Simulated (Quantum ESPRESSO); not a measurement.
# Effective band structure of In3GaP4 (In on 75 % of the Ga sites, one arrangement), part 2 of 5

Aim: the bands of In3GaP4 (In on 75 % of the Ga sites, one arrangement) unfolded onto the small cell's zone, to see what the second element does to them. Spin–orbit coupling is left out of the bands unless a step names it.

Quantum ESPRESSO 7.5; DFT, LDA, plane waves, ultrasoft GBRV pseudopotentials, scalar-relativistic.

So far, gap on the k-mesh (eV): step 2 (relaxing the atoms) 0.441.

The structure was built from a prototype and need not be the compound's stable phase.

## (3) Self-consistent run

The self-consistent run comes first.

The input, scf.in:

```
&control
  calculation = 'scf'
  prefix = 'pes'
  outdir = './tmp'
  pseudo_dir = './pp'
  tprnfor = .true.
  tstress = .true.
/
&system
  ibrav = 0
  nat = 16
  ntyp = 3
  ecutwfc = 40.0
  ecutrho = 200.0
  occupations = 'smearing'
  nbnd = 98
  smearing = 'fd'
  degauss = 0.00147
/
&electrons
  conv_thr = 9.6e-08
  mixing_beta = 0.5
  electron_maxstep = 120
/
ATOMIC_SPECIES
In 114.8180 in_lda_v1.4.uspp.F.UPF
Ga 69.7230 ga_lda_v1.4.uspp.F.UPF
P 30.9738 p_lda_v1.5.uspp.F.UPF
CELL_PARAMETERS angstrom
 0.000000000 5.764501860 5.764501860
 5.764501860 0.000000000 5.764501860
 5.764501860 5.764501860 0.000000000
ATOMIC_POSITIONS crystal
In -0.000296370 -0.000122310 -0.000122310
In -0.000316210 0.000316350 0.500316290
In -0.000316210 0.500316290 0.000316350
In -0.000296670 0.499877750 0.499877750
In 0.500540970 -0.000122350 -0.000122350
Ga 0.499460440 0.000539720 0.500539220
Ga 0.499460440 0.500539220 0.000539720
In 0.500541100 0.499877760 0.499877760
P 0.124888430 0.125111580 0.125111580
P 0.140831000 0.119666370 0.619666350
P 0.140831000 0.619666350 0.119666370
P 0.124888400 0.625111590 0.625111590
P 0.615055540 0.134944410 0.134944410
P 0.619836440 0.119666300 0.619666240
P 0.619836440 0.619666240 0.119666300
P 0.615055260 0.634944730 0.634944730
K_POINTS automatic
4 4 4 0 0 0
```

Command:

```
OMP_NUM_THREADS=1 mpirun -n 8 pw.x -nk 8 -in scf.in > scf.out
```

The program printed:

```text
[banner, memory and clock lines left out]
Program PWSCF v.7.5 starts

          URL

     Found identity + ( -0.0000 -0.5000 -0.5000) symmetry
     This is a supercell, fractional translations are disabled
     Message from routine setup:
     using ibrav=0 with symmetry is DISCOURAGED, use correct ibrav instead

     G-vector sticks info

     bravais-lattice index     =            0
     lattice parameter (alat)  =      15.4055  a.u.
     unit-cell volume          =    2585.3060 (a.u.)^3
     number of atoms/cell      =           16
     number of atomic types    =            3
     number of electrons       =       156.00
     number of Kohn-Sham states=           98
     kinetic-energy cutoff     =      40.0000  Ry
     charge density cutoff     =     200.0000  Ry
     scf convergence threshold =      9.6E-08
     mixing beta               =       0.5000
     number of iterations used =            8  plain     mixing
     Exchange-correlation=  SLA  PZ   NOGX NOGC
                           (   1   1   0   0   0   0   0)

     celldm(1)=  15.405495  celldm(2)=   0.000000  celldm(3)=   0.000000
     celldm(4)=   0.000000  celldm(5)=   0.000000  celldm(6)=   0.000000

     crystal axes: (cart. coord. in units of alat)
               a(1) = (   0.000000   0.707107   0.707107 )
               a(2) = (   0.707107   0.000000   0.707107 )
               a(3) = (   0.707107   0.707107   0.000000 )

     reciprocal axes: (cart. coord. in units 2 pi/alat)
               b(1) = ( -0.707107  0.707107  0.707107 )
               b(2) = (  0.707107 -0.707107  0.707107 )
               b(3) = (  0.707107  0.707107 -0.707107 )

     PseudoPot. # 1 for In read from file:
     ./pp/in_lda_v1.4.uspp.F.UPF
     Pseudo is Ultrasoft + core correction, Zval = 13.0
     Generated by new atomic code, or converted to UPF format
     Using radial grid of  889 points,  6 beta functions with:
                l(1) =   0
                l(2) =   0
                l(3) =   1
                l(4) =   1
                l(5) =   2
                l(6) =   2
     Q(r) pseudized with  6 coefficients,  rinner =    1.400   1.400   1.400
                                                       1.400   1.400

     PseudoPot. # 2 for Ga read from file:
     ./pp/ga_lda_v1.4.uspp.F.UPF
     Pseudo is Ultrasoft + core correction, Zval = 19.0
     Generated by new atomic code, or converted to UPF format
     Using radial grid of  871 points,  6 beta functions with:
                l(1) =   0
                l(2) =   0
                l(3) =   1
                l(4) =   1
                l(5) =   2
                l(6) =   2
     Q(r) pseudized with  8 coefficients,  rinner =    1.250   1.250   1.250
                                                       1.250   1.250

     PseudoPot. # 3 for P  read from file:
     ./pp/p_lda_v1.5.uspp.F.UPF
     Pseudo is Ultrasoft + core correction, Zval =  5.0
     Generated by new atomic code, or converted to UPF format
     Using radial grid of  903 points,  6 beta functions with:
                l(1) =   0
                l(2) =   0
                l(3) =   1
                l(4) =   1
                l(5) =   2
                l(6) =   2
     Q(r) pseudized with  8 coefficients,  rinner =    1.300   1.300   1.300
                                                       1.300   1.300

     atomic species   valence    mass     pseudopotential
     In               13.00   114.81800     In( 1.00)
     Ga               19.00    69.72300     Ga( 1.00)
     P                 5.00    30.97380     P ( 1.00)

      2 Sym. Ops. (no inversion) found

   Cartesian axes

     site n.     atom                  positions (alat units)
         1        In     tau(   1) = (  -0.0001730  -0.0002961  -0.0002961  )
         2        In     tau(   2) = (   0.3540007   0.3535534   0.0000001  )
         3        In     tau(   3) = (   0.3540007   0.0000001   0.3535534  )
         4        In     tau(   4) = (   0.7069339   0.3532572   0.3532572  )
         5        In     tau(   5) = (  -0.0001730   0.3538494   0.3538494  )
         6        Ga     tau(   6) = (   0.3543163   0.7071065   0.3535535  )
         7        Ga     tau(   7) = (   0.3543163   0.3535535   0.7071065  )
         8        In     tau(   8) = (   0.7069339   0.7074030   0.7074030  )
         9        P      tau(   9) = (   0.1769345   0.1767767   0.1767767  )
        10        P      tau(  10) = (   0.5227872   0.5377528   0.1841995  )
        11        P      tau(  11) = (   0.5227872   0.1841995   0.5377528  )
        12        P      tau(  12) = (   0.8840413   0.5303301   0.5303301  )
        13        P      tau(  13) = (   0.1908402   0.5303301   0.5303301  )
        14        P      tau(  14) = (   0.5227871   0.8764608   0.5229074  )
        15        P      tau(  15) = (   0.5227871   0.5229074   0.8764608  )
        16        P      tau(  16) = (   0.8979474   0.8838835   0.8838835  )

     number of k points=    24  Fermi-Dirac smearing, width (Ry)=  0.0015
                       cart. coord. in units 2pi/alat
        k(    1) = (   0.0000000   0.0000000   0.0000000), wk =   0.0312500
        k(    2) = (   0.1767767   0.1767767  -0.1767767), wk =   0.1250000
        k(    3) = (  -0.3535534  -0.3535534   0.3535534), wk =   0.0625000
        k(    4) = (   0.3535534   0.0000000   0.0000000), wk =   0.0625000
        k(    5) = (  -0.1767767  -0.5303301   0.5303301), wk =   0.1250000
        k(    6) = (   0.0000000  -0.3535534   0.3535534), wk =   0.0625000
        k(    7) = (  -0.7071068   0.0000000   0.0000000), wk =   0.0312500
        k(    8) = (  -0.7071068   0.3535534   0.0000000), wk =   0.1250000
        k(    9) = (  -0.1767767   0.1767767   0.1767767), wk =   0.0625000
        k(   10) = (   0.1767767   0.1767767   0.1767767), wk =   0.0625000
        k(   11) = (   0.3535534  -0.3535534  -0.3535534), wk =   0.0312500
        k(   12) = (  -0.3535534  -0.3535534  -0.3535534), wk =   0.0312500
        k(   13) = (   0.0000000   0.3535534  -0.0000000), wk =   0.1250000
        k(   14) = (   0.1767767  -0.5303301  -0.5303301), wk =   0.0625000
        k(   15) = (  -0.5303301  -0.1767767  -0.5303301), wk =   0.1250000
        k(   16) = (   0.5303301   0.1767767  -0.5303301), wk =   0.1250000
        k(   17) = (  -0.5303301   0.1767767   0.5303301), wk =   0.1250000
        k(   18) = (   0.5303301  -0.1767767   0.5303301), wk =   0.1250000
        k(   19) = (  -0.1767767  -0.5303301  -0.5303301), wk =   0.0625000
        k(   20) = (   0.0000000  -0.3535534  -0.3535534), wk =   0.0625000
[...]
ethr =  1.71E-06,  avg # of iterations =  6.7

     total energy              =   -1753.37732008 Ry
     estimated scf accuracy    <       0.00076119 Ry

     iteration # 12     ecut=    40.00 Ry     beta= 0.50
     Davidson diagonalization with overlap
     ethr =  4.88E-07,  avg # of iterations =  3.7

     total energy              =   -1753.37727014 Ry
     estimated scf accuracy    <       0.00022734 Ry

     iteration # 13     ecut=    40.00 Ry     beta= 0.50
     Davidson diagonalization with overlap
     ethr =  1.46E-07,  avg # of iterations =  5.4

     total energy              =   -1753.37736494 Ry
     estimated scf accuracy    <       0.00000580 Ry

     iteration # 14     ecut=    40.00 Ry     beta= 0.50
     Davidson diagonalization with overlap
     ethr =  3.72E-09,  avg # of iterations =  7.4

     total energy              =   -1753.37737363 Ry
     estimated scf accuracy    <       0.00000059 Ry

     iteration # 15     ecut=    40.00 Ry     beta= 0.50
     Davidson diagonalization with overlap
     ethr =  3.79E-10,  avg # of iterations =  3.9

     End of self-consistent calculation

          k = 0.0000 0.0000 0.0000 ( 11017 PWs)   bands (ev):

   -86.9272 -86.9270 -86.9195 -86.9194 -86.9185 -86.9184  -7.8360  -7.8271
    -7.8267  -7.8247  -7.7940  -7.7780  -7.7363  -7.7306  -7.7282  -7.7209
    -7.4550  -7.4456  -7.3738  -7.3540  -7.3189  -7.3125  -7.2560  -7.2459
    -7.2411  -7.2330  -7.2137  -7.2062  -7.1869  -7.1739  -7.1672  -7.1616
    -7.1588  -7.1485  -7.1407  -7.1366  -7.1114  -7.0938  -7.0916  -7.0909
    -7.0845  -7.0829  -7.0794  -7.0562  -7.0490  -7.0477  -4.9006  -3.1121
    -3.0758  -3.0393  -3.0380  -2.3374  -2.3231  -2.3094   0.3844   0.5782
     0.9207   0.9231   0.9549   0.9703   1.0195   4.3415   4.4042   4.4212
     4.4237   4.4543   4.5483   5.7067   5.7088   5.8144   5.8697   5.8950
     5.8970   6.0225   6.0292   6.8716   6.8904   6.9343   7.3756   8.0512
     8.1765   8.1956   8.3392   8.4893   8.5128   8.5698   8.8097   8.9120
     9.0172  10.7560  10.7752  10.7964  11.3993  11.4766  11.5842  11.5907
    11.6026  11.6038

          k = 0.1768 0.1768-0.1768 ( 11056 PWs)   bands (ev):

   -86.9272 -86.9271 -86.9195 -86.9195 -86.9186 -86.9185  -7.8324  -7.8258
    -7.8250  -7.8241  -7.7936  -7.7815  -7.7351  -7.7294  -7.7290  -7.7221
    -7.4433  -7.4366  -7.3619  -7.3479  -7.3202  -7.3157  -7.2578  -7.2529
    -7.2323  -7.2253  -7.2124  -7.2020  -7.1933  -7.1781  -7.1761  -7.1625
[...]
11.6440  12.0649

          k =-0.3536-0.3536 0.3536 ( 11054 PWs)   bands (ev):

[...]
12.0403  12.0404

          k = 0.3536 0.0000 0.0000 ( 11082 PWs)   bands (ev):

[...]
11.9064  11.9805

          k =-0.1768-0.5303 0.5303 ( 11050 PWs)   bands (ev):

[...]
12.0451  12.2467

          k = 0.0000-0.3536 0.3536 ( 11050 PWs)   bands (ev):

[...]
12.2376  12.2927

          k =-0.7071 0.0000 0.0000 ( 10950 PWs)   bands (ev):

[...]
12.1664  12.2452

          k =-0.7071 0.3536 0.0000 ( 10984 PWs)   bands (ev):

[...]
12.0315  12.0787

          k =-0.1768 0.1768 0.1768 ( 11056 PWs)   bands (ev):

[...]
11.7039  12.0310

          k = 0.1768 0.1768 0.1768 ( 11056 PWs)   bands (ev):

[...]
11.7039  12.0311

          k = 0.3536-0.3536-0.3536 ( 11054 PWs)   bands (ev):

[...]
11.7445  12.4785

          k =-0.3536-0.3536-0.3536 ( 11054 PWs)   bands (ev):

[...]
11.7445  12.4785

          k = 0.0000 0.3536-0.0000 ( 11082 PWs)   bands (ev):

[...]
11.8347  11.9091

          k = 0.1768-0.5303-0.5303 ( 11050 PWs)   bands (ev):

[...]
k =-0.5303-0.1768-0.5303 ( 11050 PWs)   bands (ev):

[...]
k = 0.5303 0.1768-0.5303 ( 11050 PWs)   bands (ev):

[...]
k =-0.5303 0.1768 0.5303 ( 11050 PWs)   bands (ev):

[...]
12.0737  12.1601

          k = 0.5303-0.1768 0.5303 ( 11050 PWs)   bands (ev):

[...]
12.0319  12.1785

          k =-0.1768-0.5303-0.5303 ( 11050 PWs)   bands (ev):

[...]
12.0801  12.1337

          k = 0.0000-0.3536-0.3536 ( 11050 PWs)   bands (ev):

[...]
12.2828  12.4543

          k =-0.3536-0.0000-0.3536 ( 11050 PWs)   bands (ev):

[...]
12.3574  12.3826

          k = 0.3536-0.0000-0.3536 ( 11050 PWs)   bands (ev):

[...]
12.3573  12.3826

          k =-0.0000-0.7071 0.0000 ( 10950 PWs)   bands (ev):

[...]
12.1993  12.1994

          k = 0.3536-0.7071 0.0000 ( 10984 PWs)   bands (ev):

[...]
-7.1657  -7.1657  -7.1159  -7.1159  -7.1117  -7.1117  -7.1037  -7.1035
    -7.1006  -7.1005  -7.0747  -7.0747  -7.0640  -7.0640  -3.8445  -3.8445
    -3.6660  -3.6659  -2.5972  -2.5971  -2.5099  -2.5099   0.9847   0.9847
     1.3500   1.3500   2.6341   2.6341   2.9452   2.9452   3.4369   3.4369
     3.5089   3.5089   4.5412   4.5412   4.7862   4.7862   4.8980   4.8980
     4.9455   4.9455   5.6950   5.6950   5.8650   5.8650   9.7671   9.7672
     9.9170   9.9170  10.1081  10.1081  10.3609  10.3609  10.4079  10.4079
    10.5002  10.5002  11.4666  11.4666  11.7587  11.7587  11.9076  11.9076
    12.0192  12.0193

     the Fermi energy is     7.1564 ev

!    total energy              =   -1753.37737381 Ry
     estimated scf accuracy    <       0.00000005 Ry
     smearing contrib. (-TS)   =      -0.00000002 Ry
     internal energy E=F+TS    =   -1753.37737379 Ry

     The total energy is F=E-TS. E is the sum of the following terms:
     one-electron contribution =   -1183.42515059 Ry
     hartree contribution      =     679.74679754 Ry
     xc contribution           =    -366.17182390 Ry
     ewald contribution        =    -883.52719684 Ry

     convergence has been achieved in  15 iterations

     Forces acting on atoms (cartesian axes, Ry/au):

     atom    1 type  1   force =    -0.00013795   -0.00082924   -0.00082924
     atom    2 type  1   force =     0.00105344    0.00001634   -0.00002360
     atom    3 type  1   force =     0.00105344   -0.00002360    0.00001634
     atom    4 type  1   force =    -0.00009203   -0.00083284   -0.00083284
     atom    5 type  1   force =    -0.00014511    0.00082651    0.00082651
     atom    6 type  2   force =    -0.00084533    0.00008194   -0.00006225
     atom    7 type  2   force =    -0.00084533   -0.00006225    0.00008194
     atom    8 type  1   force =    -0.00009787    0.00083067    0.00083067
     atom    9 type  3   force =    -0.00012922   -0.00000081   -0.00000081
     atom   10 type  3   force =     0.00016706   -0.00002361   -0.00002099
     atom   11 type  3   force =     0.00016706   -0.00002099   -0.00002361
     atom   12 type  3   force =    -0.00013160   -0.00000073   -0.00000073
     atom   13 type  3   force =    -0.00017440   -0.00000117   -0.00000117
     atom   14 type  3   force =     0.00016765    0.00001896    0.00002183
     atom   15 type  3   force =     0.00016765    0.00002183    0.00001896
     atom   16 type  3   force =    -0.00017747   -0.00000102   -0.00000102

     Total force =     0.003074     Total SCF correction =     0.000437
     SCF correction compared to forces is large: reduce conv_thr to get better values

     Computing stress (Cartesian axis) and pressure

          total   stress  (Ry/bohr**3)                   (kbar)     P=      -21.96
  -0.00014530  -0.00000000  -0.00000000          -21.37       -0.00       -0.00
  -0.00000000  -0.00015128   0.00000253           -0.00      -22.25        0.37
  -0.00000000   0.00000253  -0.00015128           -0.00        0.37      -22.25

     XML data file, charge density, pseudopotentials, collected wavefunctions

                                        0.00s GPU  (     285 calls)
```

Run time: 2.7 min. Hardware: 8 MPI ranks of Arm Neoverse V2, shared host; 22 min of CPU time.

This step gave:

```
pressure : -2.196 GPa
```

At this level the gap is 0.44 eV on the k-mesh of the self-consistent run, which can miss the band edges.

(Part 2 of 5 ends here.)

[Logs are printed without paths, hosts, clocks, repeated set-up lines and the standing remarks that a program may print on its own settings, such as how far it seeks lower states.]

[Hosts, paths, dates, database ids (printed as entryN), source tags and the programs' standing remarks are cut or masked in the printed files.]

[Maps of the electrostatic potential energy from the unnamed code leave out the sawtooth potential of an applied field or a dipole correction, so their vacuum need not be flat; work functions include it.]
